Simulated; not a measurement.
# A bimetallic surface: Nb on Al(100), half in the top layer, both faces, part 2 of 5

Wanted: the photoemission signature of Nb on Al(100), half in the top layer, both faces.

DFT, r2SCAN, plane-wave PAW, default files, scalar-relativistic.

So far, work function, upper face (eV): step 2 (the clean face) 4.37.

## (3) Relaxing the atoms

System of this step: NbAl4. The cell holds 20 atoms: 4 Nb and 16 Al. Its edges and angles: a = 5.713 Å, b = 5.713 Å, c = 22.080 Å, α = 90.0°, β = 90.0°, γ = 90.0°. It derives from Al. How the cell was made: overlayer; added: Nb; how: half in the top layer, both faces. Regions: L1, 4 atoms (2 Al and 2 Nb); L2, 4 atoms (4 Al); L3, 4 atoms (4 Al); rest, 8 atoms (6 Al and 2 Nb). Vacuum lies along c.

The cut or typed positions aren't at rest, and spectra shift with geometry, so the relaxation comes first. 4 atoms are held to stand for the bulk.

input.yaml reads:

```yaml
crystal:
  lattice:
    - [5.713422792, 0.0, 0.0]
    - [0.0, 5.713422792, 0.0]
    - [0.0, 0.0, 22.08]
  atoms:
    - { symbol: Nb, position: [0.0, 0.0, 0.682971014] }
    - { symbol: Nb, position: [0.5, 0.0, 0.682971014] }
    - { symbol: Al, position: [0.0, 0.5, 0.682971014] }
    - { symbol: Al, position: [0.5, 0.5, 0.682971014] }
    - { symbol: Al, position: [0.25, 0.25, 0.591485507] }
    - { symbol: Al, position: [0.75, 0.25, 0.591485507] }
    - { symbol: Al, position: [0.25, 0.75, 0.591485507] }
    - { symbol: Al, position: [0.75, 0.75, 0.591485507] }
    - { symbol: Al, position: [0.0, 0.0, 0.5] }
    - { symbol: Al, position: [0.5, 0.0, 0.5] }
    - { symbol: Al, position: [0.0, 0.5, 0.5] }
    - { symbol: Al, position: [0.5, 0.5, 0.5] }
    - { symbol: Al, position: [0.25, 0.25, 0.408514493] }
    - { symbol: Al, position: [0.75, 0.25, 0.408514493] }
    - { symbol: Al, position: [0.25, 0.75, 0.408514493] }
    - { symbol: Al, position: [0.75, 0.75, 0.408514493] }
    - { symbol: Nb, position: [0.0, 0.0, 0.317028986] }
    - { symbol: Nb, position: [0.5, 0.0, 0.317028986] }
    - { symbol: Al, position: [0.0, 0.5, 0.317028986] }
    - { symbol: Al, position: [0.5, 0.5, 0.317028986] }
kpoints:
  mp_grid: { grid: [6, 6, 1] }
scf:
  occupations: { method: fermi_dirac, width: 0.05 }
  n_extra_bands: 16
hamiltonian:
  xc: r2scan
  pseudopotentials: { kind: paw }
output:
  forces: true
  write_potential: true
  volumetric_format: []
relax:
  f_tol: 0.03
  max_steps: 45
  constraints: [{ sites: [8, 9, 10, 11] }]
```

Launch:

```sh
$ dft run input.yaml --threads 4 --pin off --max-ram 12288MiB --backend cpu --events-out ev --progress --plain --runs-dir out
```

Numbers of over 12 decimals in the logs are rounded to 6 here.

The log of the run:

```text
[...]
Crystal: 20 atoms, lattice volume = 720.762 Å³
Basis set: ecut = 500 eV, 18325 PW (Γ), exchange–correlation on 180×180×648 points (64 copies of the dense FFT grid, shifted against one another)
Bands: 66, of which v1, the nominal top of the filled ones, is band 50 counted from 1 (49 counted from 0)
Symmetry: 16 space group operations
[...]
k-points: 16 of 36
[...]
SCF iter   1: F=—  HF=-26893.791207 eV  |F-HF|=—  |Δ(HF+E_count)|=         —  Δρ=5.82e-3  dr2=7.97e-1  dr2_τ=1.21e-1  ethr=1.77e-3  ⟨swp⟩=9.3  Hψ=5791  notcnv=0  defer=3
[...]
SCF iter   6: F=-26893.891620 eV  HF=-26893.891626 eV  |F-HF|=5.95e-6  |Δ(HF+E_count)|=   2.37e-7  Δρ=2.66e-5  dr2=1.04e-5  dr2_τ=8.65e-7  ethr=2.25e-8  ⟨swp⟩=11.8  Hψ=10475  notcnv=0
SCF 1 converged in 6 iterations: F = -26893.891620 eV  dr2 = 1.04e-5
[...]
relax step   1: F+E_penalty+E_count = -26893.89161971 eV  Δ(F+E_penalty+E_count) = +0.000e0 eV  max|allowed force component| = 7.466e-1 eV/Å  Δτ_max = 0.0000 Å  (6 SCF iters, dr2 threshold 2.25e-5 eV, accepted)
[...]
SCF iter   7: F=-26894.011273 eV  HF=-26894.011285 eV  |F-HF|=1.15e-5  |Δ(HF+E_count)|=   2.90e-5  Δρ=2.72e-5  dr2=1.77e-5  dr2_τ=2.40e-7  ethr=3.48e-8  ⟨swp⟩=14.2  Hψ=11292  notcnv=0
SCF 2 converged in 7 iterations: F = -26894.011273 eV  dr2 = 1.77e-5
relax step   2: F+E_penalty+E_count = -26894.01127306 eV  Δ(F+E_penalty+E_count) = -1.197e-1 eV  max|allowed force component| = 6.366e-1 eV/Å  Δτ_max = 0.1938 Å  (7 SCF iters, dr2 threshold 3.48e-5 eV, accepted)
SCF iter   1: F=—  HF=-26894.185328 eV  |F-HF|=—  |Δ(HF+E_count)|=         —  Δρ=3.51e-3  dr2=5.26e-1  dr2_τ=1.47e-1  ethr=8.07e-4  ⟨swp⟩=3.8  Hψ=2344  notcnv=0  defer=31
[...]
SCF iter   6: F=-26894.219709 eV  HF=-26894.219709 eV  |F-HF|=2.33e-7  |Δ(HF+E_count)|=   1.08e-5  Δρ=1.63e-5  dr2=2.60e-6  dr2_τ=2.97e-7  ethr=2.53e-8  ⟨swp⟩=14.2  Hψ=11174  notcnv=0
SCF 3 converged in 6 iterations: F = -26894.219709 eV  dr2 = 2.60e-6
relax step   3: F+E_penalty+E_count = -26894.21970881 eV  Δ(F+E_penalty+E_count) = -2.084e-1 eV  max|allowed force component| = 1.620e-1 eV/Å  Δτ_max = 0.0493 Å  (6 SCF iters, dr2 threshold 2.53e-5 eV, accepted)
[...]
relax step   4: F+E_penalty+E_count = -26894.26093654 eV  Δ(F+E_penalty+E_count) = -4.123e-2 eV  max|allowed force component| = 1.440e-1 eV/Å  Δτ_max = 0.0421 Å  (7 SCF iters, dr2 threshold 1.70e-6 eV, accepted)
[...]
relax step   5: F+E_penalty+E_count = -26894.23463138 eV  Δ(F+E_penalty+E_count) = +2.631e-2 eV  max|allowed force component| = 4.379e-1 eV/Å  Δτ_max = 0.1959 Å  (8 SCF iters, dr2 threshold 1.34e-6 eV, rejected (line search))
[...]
relax step   6: F+E_penalty+E_count = -26894.31538224 eV  Δ(F+E_penalty+E_count) = -5.445e-2 eV  max|allowed force component| = 1.453e-1 eV/Å  Δτ_max = 0.0954 Å  (8 SCF iters, accepted)
[...]
relax step   7: F+E_penalty+E_count = -26894.32536182 eV  Δ(F+E_penalty+E_count) = -9.980e-3 eV  max|allowed force component| = 4.969e-2 eV/Å  Δτ_max = 0.0676 Å  (6 SCF iters, dr2 threshold 1.67e-5 eV, accepted)
SCF iter   1: F=—  HF=-26894.297391 eV  |F-HF|=—  |Δ(HF+E_count)|=         —  Δρ=9.43e-4  dr2=7.40e-2  dr2_τ=5.41e-2  ethr=7.47e-4  ⟨swp⟩=2.7  Hψ=1897  notcnv=0  defer=29
[...]
SCF iter   7: F=-26894.327897 eV  HF=-26894.327897 eV  |F-HF|=2.04e-9  |Δ(HF+E_count)|=   6.43e-8  Δρ=1.14e-6  dr2=2.59e-8  dr2_τ=1.61e-9  ethr=1.00e-10  ⟨swp⟩=9.5  Hψ=8440  notcnv=0
SCF 8 converged in 7 iterations: F = -26894.327897 eV  dr2 = 2.59e-8
relax step   8: F+E_penalty+E_count = -26894.32789718 eV  Δ(F+E_penalty+E_count) = -2.535e-3 eV  max|allowed force component| = 7.827e-3 eV/Å  Δτ_max = 0.0153 Å  (7 SCF iters, accepted)
NSCF: frozen V_eff on 16 k-points
the search or the solves at the SCF's close seem to have found levels that the self-consistency loop had missed (the run counts 1). By its estimate they hold under 1e-12 electrons; where the run keeps them, the occupations were computed again with them
[...]
SCF iter   2: F=-26894.327897 eV  HF=-26894.327897 eV  |F-HF|=2.70e-9  |Δ(HF+E_count)|=   8.06e-9  Δρ=5.85e-7  dr2=9.02e-9  dr2_τ=7.01e-10  ethr=2.57e-11  ⟨swp⟩=11.3  Hψ=7515  notcnv=0
SCF 9 converged in 2 iterations: F = -26894.327897 eV  dr2 = 9.02e-9
[...]
SCF converged after 2 iterations
Free energy (F): -26894.327897 eV
[...]
Internal energy: -26894.222289 eV  (E = F + TS)
E sigma→0 (E₀):  -26894.275093 eV
Entropy (-TS):   -0.105608 eV (-5.280 meV/atom)
Fermi energy:    2.487769 eV
[...]
--- Forces (eV/Å), atoms counted from 1 ---
  atom   1  Nb    -0.00000000    -0.00000000     0.00169956
  atom   2  Nb    -0.00000000     0.00000000     0.00169956
  atom   3  Al     0.00000000     0.00000000     0.00375315
  atom   4  Al     0.00000000     0.00000000     0.00375315
  atom   5  Al     0.00000000    -0.00778746    -0.00139636
  atom   6  Al    -0.00000000    -0.00778746    -0.00139636
  atom   7  Al     0.00000000     0.00778746    -0.00139636
  atom   8  Al     0.00000000     0.00778746    -0.00139636
  atom   9  Al     0.00000000    -0.00000000    -0.00000000
  atom  10  Al     0.00000000    -0.00000000    -0.00000000
  atom  11  Al     0.00000000     0.00000000     0.00000000
  atom  12  Al     0.00000000     0.00000000     0.00000000
  atom  13  Al    -0.00000000    -0.00778746     0.00139636
  atom  14  Al    -0.00000000    -0.00778746     0.00139636
  atom  15  Al     0.00000000     0.00778746     0.00139636
  atom  16  Al    -0.00000000     0.00778746     0.00139636
  atom  17  Nb     0.00000000    -0.00000000    -0.00169956
  atom  18  Nb    -0.00000000     0.00000000    -0.00169956
  atom  19  Al     0.00000000     0.00000000    -0.00375315
  atom  20  Al     0.00000000     0.00000000    -0.00375315
  max |Σ_I F_I| component: 3.47e-18 eV/Å
--- Band table (eV; the first three rows and the last of 16) ---
  k-point 0: bands = [... 46 lower, 1.1660, 1.2240, 1.3424, 2.2650, 2.3153, 2.3215, 2.8492, 2.9169, ... 12 higher]
  k-point 1: bands = [... 46 lower, 1.5221, 1.5695, 2.2687, 2.3849, 2.5704, 2.6122, 2.8224, 2.9455, ... 12 higher]
  k-point 2: bands = [... 46 lower, 1.7225, 1.9863, 2.2308, 2.2453, 2.6507, 2.8197, 2.8345, 2.9353, ... 12 higher]
  k-point 15: bands = [... 46 lower, 2.0316, 2.0316, 2.2262, 2.2262, 2.2719, 2.2719, 2.5549, 2.5549, ... 12 higher]
--- Relaxed structure (8 steps of the walk, 7 accepted, 0 SCFs on fresh bases) ---
  F+E_penalty+E_count = -26894.32789718 eV   max|allowed force component| = 7.827e-3 eV/Å
  atoms:
    - { symbol: Nb, position: [0, 0, 0.666405] }
    - { symbol: Nb, position: [0.500000, 0, 0.666405] }
    - { symbol: Al, position: [0, 0.500000, 0.686055] }
    - { symbol: Al, position: [0.500000, 0.500000, 0.686055] }
    - { symbol: Al, position: [0.250000, 0.262086, 0.588045] }
    - { symbol: Al, position: [0.75, 0.262086, 0.588045] }
    - { symbol: Al, position: [0.250000, 0.737914, 0.588045] }
    - { symbol: Al, position: [0.75, 0.737914, 0.588045] }
    - { symbol: Al, position: [0.0, 0.0, 0.500000] }
    - { symbol: Al, position: [0.500000, 0.0, 0.500000] }
    - { symbol: Al, position: [0.0, 0.500000, 0.500000] }
    - { symbol: Al, position: [0.500000, 0.500000, 0.500000] }
    - { symbol: Al, position: [0.250000, 0.262086, 0.411955] }
    - { symbol: Al, position: [0.75, 0.262086, 0.411955] }
    - { symbol: Al, position: [0.250000, 0.737914, 0.411955] }
    - { symbol: Al, position: [0.75, 0.737914, 0.411955] }
    - { symbol: Nb, position: [0, 0, 0.333595] }
    - { symbol: Nb, position: [0.500000, 0, 0.333595] }
    - { symbol: Al, position: [0, 0.500000, 0.313945] }
    - { symbol: Al, position: [0.500000, 0.500000, 0.313945] }
```

Run time: 3.8 min. Hardware: 4 threads of Arm Neoverse V2, shared host; peak memory 3.6 GiB.

Step by step:

| step | energy less that of the first step (eV) | largest force component (eV/Å) |
| --- | --- | --- |
| 1 | 0.0000 | 0.7466 |
| 2 | -0.1197 | 0.6366 |
| 3 | -0.3281 | 0.1620 |
| 4 | -0.3693 | 0.1440 |
| 5 | -0.3430 | 0.4379 |
| 6 | -0.4238 | 0.1453 |
| 7 | -0.4337 | 0.0497 |
| 8 | -0.4363 | 0.0078 |

Relaxation step 5 was tried and not accepted.

The run keeps the 16 symmetry operations that it works with, so distortions that break them were not tested.

The atoms that moved most (Å):

| atom | dx | dy | dz | length |
| --- | --- | --- | --- | --- |
| Nb1 | 0.000 | 0.000 | -0.366 | 0.366 |
| Nb2 | 0.000 | 0.000 | -0.366 | 0.366 |
| Nb18 | 0.000 | 0.000 | 0.366 | 0.366 |
| Nb17 | 0.000 | 0.000 | 0.366 | 0.366 |
| Al7 | 0.000 | -0.069 | -0.076 | 0.103 |
| Al8 | 0.000 | -0.069 | -0.076 | 0.103 |
| Al6 | 0.000 | 0.069 | -0.076 | 0.103 |
| Al5 | 0.000 | 0.069 | -0.076 | 0.103 |

Final coordinates:

```cif
data_structure
_symmetry_space_group_name_H-M 'P 1'
_symmetry_Int_Tables_number 1
_cell_length_a 5.7134
_cell_length_b 5.7134
_cell_length_c 22.0800
_cell_angle_alpha 90.000
_cell_angle_beta 90.000
_cell_angle_gamma 90.000
_cell_volume 720.76
loop_
_atom_site_label
_atom_site_type_symbol
_atom_site_fract_x
_atom_site_fract_y
_atom_site_fract_z
_atom_site_occupancy
Nb1 Nb 0.00000 0.00000 0.66641 1
Nb2 Nb 0.50000 0.00000 0.66641 1
Al3 Al 0.00000 0.50000 0.68605 1
Al4 Al 0.50000 0.50000 0.68605 1
Al5 Al 0.25000 0.26209 0.58805 1
Al6 Al 0.75000 0.26209 0.58805 1
Al7 Al 0.25000 0.73791 0.58805 1
Al8 Al 0.75000 0.73791 0.58805 1
Al9 Al 0.00000 0.00000 0.50000 1
Al10 Al 0.50000 0.00000 0.50000 1
Al11 Al 0.00000 0.50000 0.50000 1
Al12 Al 0.50000 0.50000 0.50000 1
Al13 Al 0.25000 0.26209 0.41195 1
Al14 Al 0.75000 0.26209 0.41195 1
Al15 Al 0.25000 0.73791 0.41195 1
Al16 Al 0.75000 0.73791 0.41195 1
Nb17 Nb 0.00000 0.00000 0.33359 1
Nb18 Nb 0.50000 0.00000 0.33359 1
Al19 Al 0.00000 0.50000 0.31395 1
Al20 Al 0.50000 0.50000 0.31395 1
```

This step gave:

| Item | Value |
| --- | --- |
| free energy | -26894.3279 eV |
| energy at zero smearing | -26894.2751 eV |
| smearing term TS | 0.1056 eV |
| Fermi energy | 2.488 eV |
| work function, upper face | 4.397 eV |
| work function, lower face | 4.397 eV |

The relaxation ends 22 meV an atom lower, with a largest force component of 0.0078 eV/Å on the free atoms. For the work function, upper face, step 2 gave 4.37 eV; this run, with 20 atoms, gives 4.40 eV.

## (4) Layer-resolved bands, DOS and potential

The main run: bands along the zone's path, each state's share in the top and middle regions, the DOS and the planar potential. The cell holds 4 small cells, so the bands are unfolded.

input.yaml reads:

```yaml
crystal:
  lattice:
    - [5.713422792, 0.0, 0.0]
    - [0.0, 5.713422792, 0.0]
    - [0.0, 0.0, 22.08]
  atoms:
    - { symbol: Nb, position: [0.0, 0.0, 0.6664051107] }
    - { symbol: Nb, position: [0.5, 0.0, 0.6664051107] }
    - { symbol: Al, position: [0.0, 0.5, 0.6860546443] }
    - { symbol: Al, position: [0.5, 0.5, 0.6860546443] }
    - { symbol: Al, position: [0.25, 0.2620857699, 0.5880450299] }
    - { symbol: Al, position: [0.75, 0.2620857699, 0.5880450299] }
    - { symbol: Al, position: [0.25, 0.7379142301, 0.5880450299] }
    - { symbol: Al, position: [0.75, 0.7379142301, 0.5880450299] }
    - { symbol: Al, position: [0.0, 0.0, 0.5] }
    - { symbol: Al, position: [0.5, 0.0, 0.5] }
    - { symbol: Al, position: [0.0, 0.5, 0.5] }
    - { symbol: Al, position: [0.5, 0.5, 0.5] }
    - { symbol: Al, position: [0.25, 0.2620857699, 0.4119549701] }
    - { symbol: Al, position: [0.75, 0.2620857699, 0.4119549701] }
    - { symbol: Al, position: [0.25, 0.7379142301, 0.4119549701] }
    - { symbol: Al, position: [0.75, 0.7379142301, 0.4119549701] }
    - { symbol: Nb, position: [0.0, 0.0, 0.3335948893] }
    - { symbol: Nb, position: [0.5, 0.0, 0.3335948893] }
    - { symbol: Al, position: [0.0, 0.5, 0.3139453557] }
    - { symbol: Al, position: [0.5, 0.5, 0.3139453557] }
kpoints:
  mp_grid: { grid: [8, 8, 1] }
scf:
  occupations: { method: fermi_dirac, width: 0.05 }
  n_extra_bands: 20
hamiltonian:
  xc: r2scan
  pseudopotentials: { kind: paw }
output:
  forces: true
  write_potential: true
  volumetric_format: []
  efg: { contact_densities: true }
  dos:
    projected:
      site_lists:
        layer_1: [3, 2, 1, 0]
        layer_2: [4, 5, 6, 7]
        layer_3: [8, 9, 10, 11]
        other_layers: [12, 13, 14, 15, 16, 17, 18, 19]
    de: 0.05
    e_range: [-30, 12]
    method: { smearing: { sigma: 0.15, scheme: gaussian } }
  eigenstates:
    kpoints:
      - [0.0, 0.0, 0.0]
      - [-0.07142857, -0.07142857, 0.0]
      - [-0.14285714, -0.14285714, 0.0]
      - [-0.21428571, -0.21428571, 0.0]
      - [-0.28571429, -0.28571429, 0.0]
      - [-0.35714286, -0.35714286, 0.0]
      # [... 24 more points ...]
      - [0.0, -0.2, 0.0]
      - [0.0, -0.1, 0.0]
    e_range: [-8.0, 4.0]
    unfold:
      supercell_matrix: [[2, 0, 0], [0, 2, 0], [0, 0, 1]]
      layers:
        axis: 3
        edges: [0.132786, 0.433966, 0.434066, 0.565933, 0.566033, 0.867212]
```

The log of the run:

```text
[...]
Nb: output.efg is read without spin–orbit coupling, which moves field gradients at and beside such atoms by some per cent and up to a factor of two; PAW files take it under magnetization.noncollinear and magnetization.spin_orbit
[...]
Crystal: 20 atoms, lattice volume = 720.762 Å³
Basis set: ecut = 500 eV, 18325 PW (Γ), exchange–correlation on 180×180×648 points (64 copies of the dense FFT grid, shifted against one another)
Bands: 70, of which v1, the nominal top of the filled ones, is band 50 counted from 1 (49 counted from 0)
Symmetry: 16 space group operations
[...]
k-points: 25 of 64
[...]
SCF iter   1: F=—  HF=-26894.214806 eV  |F-HF|=—  |Δ(HF+E_count)|=         —  Δρ=5.16e-3  dr2=6.24e-1  dr2_τ=1.17e-1  ethr=1.77e-3  ⟨swp⟩=8.8  Hψ=9406  notcnv=0  defer=27
[...]
SCF iter   8: F=-26894.297735 eV  HF=-26894.297735 eV  |F-HF|=5.79e-8  |Δ(HF+E_count)|=   3.66e-7  Δρ=2.78e-6  dr2=7.93e-8  dr2_τ=4.34e-9  ethr=1.00e-10  ⟨swp⟩=21.6  Hψ=16993  notcnv=0
SCF 1 converged in 8 iterations: F = -26894.297735 eV  dr2 = 7.93e-8
[...]
SCF converged after 8 iterations
Free energy (F): -26894.297735 eV
[...]
Internal energy: -26894.176814 eV  (E = F + TS)
E sigma→0 (E₀):  -26894.237275 eV
Entropy (-TS):   -0.120921 eV (-6.046 meV/atom)
Fermi energy:    2.505207 eV
[...]
--- Forces (eV/Å), atoms counted from 1 ---
  atom   1  Nb     0.00000000    -0.00000000     0.03636954
  atom   2  Nb     0.00000000    -0.00000000     0.03636954
  atom   3  Al     0.00000000     0.00000000    -0.01386474
  atom   4  Al     0.00000000     0.00000000    -0.01386474
  atom   5  Al     0.00000000    -0.00133628     0.02485532
  atom   6  Al    -0.00000000    -0.00133628     0.02485532
  atom   7  Al     0.00000000     0.00133628     0.02485532
  atom   8  Al     0.00000000     0.00133628     0.02485532
  atom   9  Al     0.00000000     0.00000000     0.00000000
  atom  10  Al     0.00000000     0.00000000     0.00000000
  atom  11  Al    -0.00000000    -0.00000000    -0.00000000
  atom  12  Al    -0.00000000    -0.00000000    -0.00000000
  atom  13  Al    -0.00000000    -0.00133628    -0.02485532
  atom  14  Al    -0.00000000    -0.00133628    -0.02485532
  atom  15  Al     0.00000000     0.00133628    -0.02485532
  atom  16  Al    -0.00000000     0.00133628    -0.02485532
  atom  17  Nb     0.00000000    -0.00000000    -0.03636954
  atom  18  Nb     0.00000000    -0.00000000    -0.03636954
  atom  19  Al     0.00000000     0.00000000     0.01386474
  atom  20  Al    -0.00000000     0.00000000     0.01386474
  max |Σ_I F_I| component: 3.47e-18 eV/Å
[...]
atom   1  Nb V_zz =    +9.474563   η = 0.1405   by run symmetry: allowed
            electrostatic potential = -6126.849227 V   contact ρ = 540521.218230 e/Å³
  atom   2  Nb V_zz =    +9.474563   η = 0.1405   by run symmetry: allowed
            electrostatic potential = -6126.849227 V   contact ρ = 540521.218230 e/Å³
  atom   3  Al V_zz =    -2.638731   η = 0.3221   by run symmetry: allowed
            electrostatic potential = -1222.603976 V   contact ρ = 10071.309797 e/Å³
  atom   4  Al V_zz =    -2.638731   η = 0.3221   by run symmetry: allowed
            electrostatic potential = -1222.603976 V   contact ρ = 10071.309797 e/Å³
  atom   5  Al V_zz =    -2.025202   η = 0.8725   by run symmetry: allowed
            electrostatic potential = -1222.905227 V   contact ρ = 10067.861084 e/Å³
  atom   6  Al V_zz =    -2.025202   η = 0.8725   by run symmetry: allowed
            electrostatic potential = -1222.905227 V   contact ρ = 10067.861084 e/Å³
  atom   7  Al V_zz =    -2.025202   η = 0.8725   by run symmetry: allowed
            electrostatic potential = -1222.905227 V   contact ρ = 10067.861084 e/Å³
  atom   8  Al V_zz =    -2.025202   η = 0.8725   by run symmetry: allowed
            electrostatic potential = -1222.905227 V   contact ρ = 10067.861084 e/Å³
  atom   9  Al V_zz =    +1.475136   η = 0.3546   by run symmetry: allowed
            electrostatic potential = -1222.174859 V   contact ρ = 10067.527362 e/Å³
  atom  10  Al V_zz =    +1.475136   η = 0.3546   by run symmetry: allowed
            electrostatic potential = -1222.174859 V   contact ρ = 10067.527362 e/Å³
  atom  11  Al V_zz =    +0.801458   η = 0.0954   by run symmetry: allowed
            electrostatic potential = -1222.574609 V   contact ρ = 10068.691927 e/Å³
  atom  12  Al V_zz =    +0.801458   η = 0.0954   by run symmetry: allowed
            electrostatic potential = -1222.574609 V   contact ρ = 10068.691927 e/Å³
  atom  13  Al V_zz =    -2.025202   η = 0.8725   by run symmetry: allowed
            electrostatic potential = -1222.905227 V   contact ρ = 10067.861084 e/Å³
  atom  14  Al V_zz =    -2.025202   η = 0.8725   by run symmetry: allowed
            electrostatic potential = -1222.905227 V   contact ρ = 10067.861084 e/Å³
  atom  15  Al V_zz =    -2.025202   η = 0.8725   by run symmetry: allowed
            electrostatic potential = -1222.905227 V   contact ρ = 10067.861084 e/Å³
  atom  16  Al V_zz =    -2.025202   η = 0.8725   by run symmetry: allowed
            electrostatic potential = -1222.905227 V   contact ρ = 10067.861084 e/Å³
  atom  17  Nb V_zz =    +9.474563   η = 0.1405   by run symmetry: allowed
            electrostatic potential = -6126.849227 V   contact ρ = 540521.218230 e/Å³
  atom  18  Nb V_zz =    +9.474563   η = 0.1405   by run symmetry: allowed
            electrostatic potential = -6126.849227 V   contact ρ = 540521.218230 e/Å³
  atom  19  Al V_zz =    -2.638731   η = 0.3221   by run symmetry: allowed
            electrostatic potential = -1222.603976 V   contact ρ = 10071.309797 e/Å³
  atom  20  Al V_zz =    -2.638731   η = 0.3221   by run symmetry: allowed
            electrostatic potential = -1222.603976 V   contact ρ = 10071.309797 e/Å³
--- Band table (eV; the first three rows and the last of 25) ---
  k-point 0: bands = [... 46 lower, 1.1826, 1.2395, 1.3500, 2.2799, 2.3323, 2.3361, 2.8651, 2.9338, ... 16 higher]
  k-point 1: bands = [... 46 lower, 1.4087, 1.4532, 2.0451, 2.2462, 2.4685, 2.5338, 2.8980, 2.9504, ... 16 higher]
  k-point 2: bands = [... 46 lower, 1.6109, 1.8690, 2.3425, 2.6158, 2.7217, 2.7723, 2.8343, 2.9699, ... 16 higher]
  k-point 24: bands = [... 46 lower, 2.0532, 2.0532, 2.2386, 2.2386, 2.2858, 2.2858, 2.5678, 2.5678, ... 16 higher]
```

Elapsed: 1.8 min, on 4 threads; peak memory 3.7 GiB; 6.9 min of CPU time.

Numbers from this step:

* free energy: -26894.2977 eV
* energy at zero smearing: -26894.2373 eV
* smearing term TS: 0.1209 eV
* Fermi energy: 2.505 eV
* share of occupied states in no projected shell: 0.0145 of the occupied states in the window
* DOS at the Fermi level: 14.47 states/eV/cell
* work function, upper face: 4.364 eV
* work function, lower face: 4.364 eV

[end of part 2 of 5]

[Logs are printed without paths, hosts, clocks, repeated set-up lines and the standing remarks that a program may print on its own settings, such as how far it seeks lower states.]

[Hosts, paths, dates, database ids (printed as entryN), source tags and the programs' standing remarks are cut or masked in the printed files.]

[Maps of the electrostatic potential energy from the program leave out the sawtooth potential of an applied field or a dipole correction, so their vacuum need not be flat; work functions include it.]
